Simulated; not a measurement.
# Simulated STM of H-type CrSe2, 2 layers, 3R stacking, part 2 of 3

Aim: Tersoff-Hamann images and vacuum spectra of H-type CrSe2, 2 layers, 3R stacking.

Plane-wave DFT, PBE-D4, built-in PAW (the session's first sound run).

So far. Step 2 (Relaxing the slab): The lattice constant a goes from 3.210 to 3.168 Å.

## Step 3: Images and spectra

This step: plane-wave DFT, PBE-D4, built-in PAW; Tersoff-Hamann images.

In the Tersoff-Hamann model the current follows the density of the states between the Fermi level and the bias, at the tip's place. That density is a faint tail, so the mesh is dense, empty bands are added and converged tightly, and narrow windows give the spectrum.

The cell differs from the one that the last finished run ended in (c 50.237 → 26.377 Å).

input.yaml reads:

```yaml
crystal:
  lattice:
    - [3.1675120396, 0.0, 0.0]
    - [-1.5837560198, 2.7431458931, 0.0]
    - [0.0, 0.0, 26.3772569493]
  atoms:
    - { symbol: Se, position: [0.3333333333, 0.6666666667, 0.3222473063] }
    - { symbol: Cr, position: [0.0, 0.0, 0.3818930528] }
    - { symbol: Se, position: [0.3333333333, 0.6666666667, 0.4413798223] }
    - { symbol: Se, position: [0.6666666667, 0.3333333333, 0.5586037755] }
    - { symbol: Cr, position: [0.3333333333, 0.6666666667, 0.6181579723] }
    - { symbol: Se, position: [0.6666666667, 0.3333333333, 0.6777526937] }
kpoints:
  mp_grid: { grid: [24, 24, 1] }
hamiltonian:
  xc: pbe
  dispersion: d4
scf:
  occupations: { method: fermi_dirac, width: 0.05 }
  convergence: { dr2_threshold: 1.0e-09 }
  n_extra_bands: 13
efield:
  axis: 3
  dipole_correction: true
  ramp_position: 0.97
  ramp_width: 0.06
output:
  band_densities:
    - { e_range: [-0.8, 0] }
    - { e_range: [-2.0, 0] }
    - { e_range: [-3.0, 0] }
    - { e_range: [0, 0.8] }
    - { e_range: [0, 2.0] }
    - { e_range: [0, 3.0] }
    - { e_range: [-3.0, -2.8] }
    - { e_range: [-2.8, -2.6] }
    - { e_range: [-2.6, -2.4] }
    - { e_range: [-2.4, -2.2] }
    - { e_range: [-2.2, -2.0] }
    - { e_range: [-2.0, -1.8] }
    - { e_range: [-1.8, -1.6] }
    - { e_range: [-1.6, -1.4] }
    - { e_range: [-1.4, -1.2] }
    - { e_range: [-1.2, -1.0] }
    - { e_range: [-1.0, -0.8] }
    - { e_range: [-0.8, -0.6] }
    - { e_range: [-0.6, -0.4] }
    - { e_range: [-0.4, -0.2] }
    - { e_range: [-0.2, 0.0] }
    - { e_range: [0.0, 0.2] }
    - { e_range: [0.2, 0.4] }
    - { e_range: [0.4, 0.6] }
    - { e_range: [0.6, 0.8] }
    - { e_range: [0.8, 1.0] }
    - { e_range: [1.0, 1.2] }
    - { e_range: [1.2, 1.4] }
    - { e_range: [1.4, 1.6] }
    - { e_range: [1.6, 1.8] }
    - { e_range: [1.8, 2.0] }
    - { e_range: [2.0, 2.2] }
    - { e_range: [2.2, 2.4] }
    - { e_range: [2.4, 2.6] }
    - { e_range: [2.6, 2.8] }
    - { e_range: [2.8, 3.0] }
  band_residual_tolerance: 0.0001
  dos: { projected: true, e_range: [-5, 4] }
  write_potential: true
  write_density: true
  volumetric_format: npy
```

Run with:

```bash
> dft run input.yaml --threads 2 --pin off --max-ram 3072MiB --backend cpu --events-out ev --progress --plain --runs-dir out
```

Numbers of over 12 decimals in the logs are rounded to 6 here.

Output:

```text
[...]
Crystal: 6 atoms, lattice volume = 229.191 Å³
Basis set: ecut = 420 eV, 4445 PW (Γ)
Bands: 59, of which v1, the nominal top of the filled ones, is band 46 counted from 1 (45 counted from 0)
Symmetry: 6 space group operations
[...]
k-points: 61 of 576 (time reversal used)
[...]
SCF iter   1: F=—  HF=-28637.341160 eV  |F-HF|=—  |Δ(HF+E_count)|=         —  Δρ=4.15e-3  dr2=2.86e-1  ethr=1.77e-3  p=-0.000 e·Å  D=-3.30e-4 V/Å  ΔV_dip=0.01 eV  dr2_dipole=3.30e-4  V_vac-E_F(+/−)=4.32/4.31 eV  ⟨swp⟩=9.3  Hψ=15322  notcnv=0  defer=67
efield: sawtooth ramp at fractional position 0.9700 (set: `efield.ramp_position`, or a place that a band, a saddle search or an elastic batch's reference lends), width 0.0600; the density the first Hamiltonian is built on has a dipole p = -0.000 e·Å; the dipole correction subtracts the counter field D = -3.30e-4 V/Å, which shifts the + side's vacuum level by +0.01 eV against the − side's; the planar-averaged density in the ramp window peaks in size at 2.3e-5 e/Å³
[...]
SCF iter   2: F=—  HF=-28637.341099 eV  |F-HF|=—  |Δ(HF+E_count)|=   6.14e-5  Δρ=4.20e-3  dr2=2.46e-1  ethr=3.11e-4  p=0.003 e·Å  D=2.63e-3 V/Å  ΔV_dip=-0.07 eV  dr2_dipole=1.74e-4  V_vac-E_F(+/−)=4.81/4.87 eV  ⟨swp⟩=3.0  Hψ=5276  notcnv=0  defer=222
[...]
SCF iter  13: F=-28637.323610 eV  HF=-28637.323610 eV  |F-HF|=8.37e-11  |Δ(HF+E_count)|=   2.45e-9  Δρ=3.05e-7  dr2=5.28e-10  ethr=1.09e-12  p=0.003 e·Å  D=2.18e-3 V/Å  ΔV_dip=-0.06 eV  dr2_dipole=1.39e-12  V_vac-E_F(+/−)=4.71/4.77 eV  ⟨swp⟩=17.4  Hψ=13583  notcnv=0
SCF 1 converged in 13 iterations: F = -28637.323610 eV  dr2 = 5.28e-10
[...]
NSCF: frozen V_eff on 61 k-points
efield: sawtooth ramp at fractional position 0.9700 (kept from the solve that this one continues, or follows in the run), width 0.0600; the density the first Hamiltonian is built on has a dipole p = 0.003 e·Å; the dipole correction subtracts the counter field D = 2.18e-3 V/Å, which shifts the + side's vacuum level by -0.06 eV against the − side's; the planar-averaged density in the ramp window peaks in size at 4.2e-6 e/Å³
[...]
SCF converged after 13 iterations
Free energy (F): -28637.323610 eV
[...]
Internal energy: -28637.323519 eV  (E = F + TS)
E sigma→0 (E₀):  -28637.323565 eV
Entropy (-TS):   -0.000091 eV (-0.015 meV/atom)
Fermi energy:    3.380771 eV
Dipole field:    D = 0.002175 V/Å  (p = 0.002755 e·Å, saw-weighted, corrected)
Work function:   Φ+ = 4.7148 eV   Φ− = 4.7721 eV
Levels:          The Fermi level and band energies are counted from a zero that moves with the ramp; work functions are not
[...]
--- Band table (eV; the first three rows and the last of 61) ---
  k-point 0: bands = [... 42 lower, 2.0757, 2.0757, 2.5322, 3.0782, 5.7933, 5.7933, 5.8916, 5.8916, ... 9 higher]
  k-point 1: bands = [... 42 lower, 2.0439, 2.0921, 2.5338, 3.0652, 5.6737, 5.7646, 5.7914, 5.8372, ... 9 higher]
  k-point 2: bands = [... 42 lower, 1.9837, 2.1401, 2.5341, 3.0177, 5.3810, 5.4446, 5.4920, 5.5573, ... 9 higher]
  k-point 60: bands = [... 42 lower, 1.1272, 1.2166, 2.8859, 2.9476, 3.7056, 3.7572, 4.5472, 4.5638, ... 9 higher]
--- Band densities, each state counted as filled ---
  window                                       electrons  max residual (eV)  cut levels
  e_range: [-0.8, 0]                            1.371528             3.8e-6           0
  e_range: [-2, 0]                              8.871528             3.8e-6           0
  e_range: [-3, 0]                             14.357639             3.8e-6           0
  e_range: [0, 0.8]                             3.170139             4.6e-5           0
  e_range: [0, 2]                              10.770833             4.6e-5           0
  e_range: [0, 3]                              16.000000             3.1e-6           0
  e_range: [-3, -2.8]                           0.927083             2.5e-6           0
  e_range: [-2.8, -2.6]                         0.864583             1.6e-6           0
  e_range: [-2.6, -2.4]                         0.687500             1.7e-6           0
  e_range: [-2.4, -2.2]                         1.350694             1.9e-6           0
  e_range: [-2.2, -2]                           1.656250             1.7e-6           0
  e_range: [-2, -1.8]                           2.145833             1.7e-6           0
  e_range: [-1.8, -1.6]                         1.003472             1.7e-6           0
  e_range: [-1.6, -1.4]                         1.020833             3.0e-6           0
  e_range: [-1.4, -1.2]                         0.774306             3.7e-6           0
  e_range: [-1.2, -1]                           0.864583             3.8e-6           0
  e_range: [-1, -0.8]                           1.690972             3.8e-6           0
  e_range: [-0.8, -0.6]                         0.916667             3.8e-6           0
  e_range: [-0.6, -0.4]                         0.388889             3.6e-6           0
  e_range: [-0.4, -0.2]                         0.065972             1.1e-6           0
  e_range: [-0.2, 0]                            0.000000                  -           0
  e_range: [0, 0.2]                             0.000000                  -           0
  e_range: [0.2, 0.4]                           0.055556             3.6e-5           0
  e_range: [0.4, 0.6]                           1.135417             4.6e-5           0
  e_range: [0.6, 0.8]                           1.979167             3.3e-5           0
  e_range: [0.8, 1]                             2.114583             3.2e-5           0
  e_range: [1, 1.2]                             1.180556             2.5e-5           0
  e_range: [1.2, 1.4]                           1.187500             2.4e-5           0
  e_range: [1.4, 1.6]                           1.451389             2.1e-5           0
  e_range: [1.6, 1.8]                           0.916667             1.9e-5           0
  e_range: [1.8, 2]                             0.750000             1.4e-5           0
  e_range: [2, 2.2]                             0.458333             1.6e-5           0
  e_range: [2.2, 2.4]                           0.489583             1.7e-5           0
  e_range: [2.4, 2.6]                           1.781250             2.0e-5           0
  e_range: [2.6, 2.8]                           2.225694             1.9e-6           0
  e_range: [2.8, 3]                             0.274306             1.5e-6           0
```

It took 28 s on 2 threads of AMD EPYC 9R45, shared host; peak memory 1.1 GiB; 54 s of CPU time.

Reading the cycles: dr2 is the Hartree energy of the density residual (eV), the measure of convergence; HF is the Harris–Foulkes estimate of the energy, which meets the free energy F at convergence.

This step gave:

* dipole along the normal: 0.002755 e·Å
* decay constant at -0.8 V: 1.414 Å⁻¹
* decay constant at -2 V: 1.298 Å⁻¹
* decay constant at -3 V: 1.344 Å⁻¹
* decay constant at +0.8 V: 1.226 Å⁻¹
* decay constant at +2 V: 1.075 Å⁻¹
* decay constant at +3 V: 1.070 Å⁻¹
* step between the vacuum levels: -0.05738 eV

Tip height over the top atom over a1 and a2. Constant current at the density 5.817e-05 e/Å^3, sample bias +0.8 V.

Ten even steps from '_' (2.972 Å) to '@' (3.021 Å):
```
@@@@@@%%%%##****++====----====++****##%%%%@@@@@@
@@@@%%%%##**++++==----------==++++**##%%%%@@@@@@
@@%%%%##**++++==--::::::::--==++++**##%%%%@@@@@@
%%%%##**++==----::......::----==++**##%%%%@@@@@@
%%##**++==--::::........::::--==++**##%%%%%%%%%%
##**++++--::....______....::--++++**##%%%%%%%%%%
****++==--::..________..::--==++****####%%%%####
**++==--::..__________..::--==++****##########**
++==--::....________....::--==++****************
====--::....______....::--====++++**********++++
==----::............::----====++++++++++++++++==
==----::::::..::::::----======++++++++++++++====
====------::::------============================
========------==================================
++++++++====++++++++++++++================++++++
****++++++++++******++++++==============++++++**
**********************++++============++++******
##################****++++==========++++****####
%%%%%%%%%%%%%%####****++++========++++****####%%
%%%%%%%%%%%%%%%%##****++++======++++****##%%%%%%
@@@@@@@@@@%%%%%%##****++++====++++****##%%%%%%@@
@@@@@@@@@@%%%%####**++++======++++**####%%%%@@@@
@@@@@@@@@@%%%%##****++========++****##%%%%@@@@@@
@@@@@@@@%%%%##****++==========++****##%%%%@@@@@@
```
Columns: a1 from 0 to 0.958; rows upwards: a2 from 0 to 0.958.

Tip height over the top atom over a1 and a2. Constant current at the density 7.296e-04 e/Å^3, sample bias +3 V.

Ten even steps from '0' (2.90 Å) to '9' (3.09 Å):
```
000123345556655543321000
001123344555554433211000
111223344455444332211111
122233344444443332221111
233333344444433333322222
333333344444333333333333
444444433334444444444444
554444433344444555555555
555444433444455566666666
655544434445556677777776
665544444455667778888777
665444344456677888888877
655443344556788899998887
654433344567789999999877
554333345567889999998876
543333345677899999998776
433223345678899999988765
332223345678899999887654
221122345678899998876543
111112345678889888765432
100112345677888877654321
000112345677787776543211
000112345667777665432110
000112345566666554321100
```
Columns: a1 from 0 to 0.958; rows upwards: a2 from 0 to 0.958.

Tip height over the top atom over a1 and a2. Constant current at the density 2.827e-06 e/Å^3, sample bias -0.8 V.

Ten even steps from '0' (2.22 Å) to '9' (3.17 Å):
```
999999887776677788999999
999998877666667788999999
999988776555567788999999
999887665444566788999999
998876654334566788999999
888766532223566788899999
887765321123567788899998
877654210124567788889888
776543211234567788888888
776543222345677788888887
766544334456677888888887
766555555566777888888877
776666666677778888888877
777766677777788888888877
777777777778888888888887
888888888888888888888888
888888888888888888888888
899999888888888888888888
999999998888888888888899
999999999888888888889999
999999998888888888889999
999999998888777888899999
999999988877777788899999
999999888777777788899999
```
Columns: a1 from 0 to 0.958; rows upwards: a2 from 0 to 0.958.

Tip height over the top atom over a1 and a2. Constant current at the density 1.208e-06 e/Å^3, sample bias -3 V.

Ten even steps from '_' (4.972 Å) to '@' (5.032 Å):
```
----------------================----------------
------------------------------------------------
--------::::::::::::::::::::::::::::------------
------::::::..................::::::------------
==----::::......________......::::----==========
==----::....______________....::----============
==----::....____________....::----====++++++++==
====--::..______________..::--====++++++**++++++
====--::..____________..::--====++************++
====--::..__________..::--====++**##########**++
++==--::..________..::--==++++**####%%%%####**++
++==--::....__....::--==++**####%%%%%%%%%%####**
++==--::........::--==++**####%%%%@@@@%%%%####**
====--::......::--====++####%%@@@@@@@@@@%%####++
====--::::::::--====++**##%%@@@@@@@@@@@@%%##**++
==----::::::----==++**##%%%%@@@@@@@@@@%%%%##**++
==----::::----==++**####%%@@@@@@@@@@@@%%####**++
==----------====++**##%%%%@@@@@@@@@@%%%%##**++==
==--------====++++**##%%%%%%@@@@%%%%%%##**++++==
----------====++****####%%%%%%%%%%####****++====
----------====++++**################**++++====--
----------====++++******######******++++====----
----------======++++++++****++++++++======------
----------============++++++============--------
```
Columns: a1 from 0 to 0.958; rows upwards: a2 from 0 to 0.958.

Density over a1 and a2. Constant height 5 Å over the top atom, sample bias -3 V.

Ten even steps from '0' (1.12 × 1e-6 e/Å³) to '9' (1.32 × 1e-6 e/Å³):
```
222333333333333333333222
222222222222222222222222
332222222222222222223333
332222111111111222233333
332221110000111222333333
332211000000011223344444
432211000000112234444444
432210000000122344555554
432210000001223455666655
432210000012234566777665
432210000122345677777765
432211011223456788888765
432211112234567889988765
432211122345678999998765
432222223456789999998765
432222234567889999988765
432222344567899999987654
332223345677899999877654
332233445677889988776544
332333445677888887765443
322333445667777776654433
222333445566666665544333
222333444555555554443332
222333344444444444333322
```
Columns: a1 from 0 to 0.958; rows upwards: a2 from 0 to 0.958.

The local density of states 4 A over the top atom by energy, zero at the Fermi level of the run, which the smearing sets inside the gap; values in e/(Å³ eV):

```csv
energy (eV),mean over the cell,over Se (atom 6),over Cr (atom 5)
-2.90,1.0e-6,1.3e-6,9.6e-7
-2.70,1.5e-6,1.8e-6,1.4e-6
-2.30,6.9e-6,1.2e-5,3.8e-6
-2.10,7.9e-6,1.2e-5,5.6e-6
-1.70,6.3e-6,8.0e-6,5.1e-6
-1.50,1.0e-5,1.2e-5,8.6e-6
-1.30,1.9e-5,2.1e-5,1.8e-5
-0.90,1.7e-5,1.9e-5,1.6e-5
-0.70,3.9e-7,4.0e-7,5.8e-8
-0.50,1.2e-7,8.6e-8,6.1e-8
-0.10,0,0,0
0.10,0,0,0
0.50,6.3e-6,6.6e-6,6.2e-6
0.70,2.0e-5,1.9e-5,1.9e-5
0.90,3.8e-5,3.8e-5,3.7e-5
1.30,5.6e-5,5.4e-5,5.5e-5
1.50,4.5e-5,4.6e-5,4.3e-5
1.70,3.8e-5,3.8e-5,3.7e-5
2.10,1.8e-5,2.0e-5,1.8e-5
2.30,1.2e-5,1.5e-5,1.2e-5
2.70,6.2e-5,8.8e-5,6.5e-5
2.90,4.5e-6,9.5e-6,2.9e-6
```

States from 0 to 3 eV. Table of planar mean of the window's density by height over the top atom:

```csv
height over the top atom (Å),planar mean of the window's density (e/Å³)
1.50,0.0164
1.75,0.00983
2.00,0.00587
2.25,0.00350
2.50,0.00208
2.75,0.00123
3.00,7.3e-4
3.25,4.3e-4
3.50,2.5e-4
3.75,1.5e-4
4.00,8.6e-5
4.25,5.1e-5
4.50,3.0e-5
4.75,1.7e-5
5.00,1.0e-5
5.25,6.0e-6
5.50,3.6e-6
5.75,2.1e-6
6.00,1.3e-6
6.25,7.6e-7
6.50,4.6e-7
6.75,2.8e-7
```

Projected DOS per atom over height of the atomic layer and energy from the Fermi level. Layers: Se Cr Se Se Cr Se from below.

Ten even steps from '_' (0.00 states/eV) to '@' (3.45 states/eV), each cell a mean:
```
____________
____________
__..____..__
--++----++--
............
..--::..--..
..++....++::
..@@....@@..
__++____##__
____________
____________
__**____++__
..==....++..
::--::..--..
==++----++--
..::..::--::
..--....::..
::::....::::
::..........
::..::::..::
::..::--..::
..__....__..
```
Columns: height of the atomic layer (Å) from 8.5 to 17.9 (not evenly spaced); rows upwards: energy from the Fermi level (eV) from -4.97 to 3.92.

Band density in the ca plane at fractional y = 0.667, with atoms of Se and Cr within 0.2 Å of it.

Ten steps, logarithmic in the rise over the least value, from '0' (-0.01 Å⁻³) to '9' (0.42 Å⁻³), each cell a mean:
```
22222222222222222222222455322222222333223332
22222222222222222222222455322222222333223332
22222222222222222222323444333332222222233443
22222222222222222223333333333343222222335774
22222222222222222222122222231144322222357996
22222222222222222222022222230044322222357997
22222222222222222223333333333343222222335874
22222222222222222223333444333332222222233553
```
Columns run along c (16.0 Å, from fractional 0.05 to 0.66 of the cell), rows up along a (3.2 Å). Atoms in or near the plane, at fractional coordinates: Se at (0.32, 0.33), Se at (0.44, 0.33), Cr at (0.62, 0.33).

Band density in the ca plane at fractional y = 0.667, with atoms of Se and Cr within 0.2 Å of it.

Ten steps, logarithmic in the rise over the least value, from '0' (-0.1 Å⁻³) to '9' (2.1 Å⁻³), each cell a mean:
```
33333333333333333444444555444444344444444444
33333333333333333444444555444444344444444444
33333333333333334444444455444444444444444554
33333333333333344455555444455554444444455775
33333333333333344554244444453355443344468997
33333333333333344554044444452255443344468997
33333333333333344455555444455555444444456775
33333333333333334444454455444444444444445554
```
Columns run along c (16.0 Å, from fractional 0.05 to 0.66 of the cell), rows up along a (3.2 Å). Atoms in or near the plane, at fractional coordinates: Se at (0.32, 0.33), Se at (0.44, 0.33), Cr at (0.62, 0.33).

Band density in the ca plane at fractional y = 0.667, with atoms of Se and Cr within 0.2 Å of it.

Ten even steps from '0' (-0.2 Å⁻³) to '9' (3.1 Å⁻³), each cell a mean:
```
00000000000000000000000111000000000001100000
00000000000000000000000111000000000011100000
00000000000000000000111111111000000000111111
00000000000000000011111000111111000000011221
00000000000000000110001000110011000000014973
00000000000000000110001000010011000000014983
00000000000000000011111000111111000000012331
00000000000000000001111111111100000000111111
```
Columns run along c (16.0 Å, from fractional 0.05 to 0.66 of the cell), rows up along a (3.2 Å). Atoms in or near the plane, at fractional coordinates: Se at (0.32, 0.33), Se at (0.44, 0.33), Cr at (0.62, 0.33).

Over the biases and setpoints the corrugation runs from 0.0078 to 0.96 Å.

(Part 2 of 3 ends here.)

[Logs are printed without paths, hosts, clocks, repeated set-up lines and the standing remarks that a program may print on its own settings, such as how far it seeks lower states.]

[Hosts, paths, dates, database ids (printed as entryN), source tags and the programs' standing remarks are cut or masked in the printed files.]
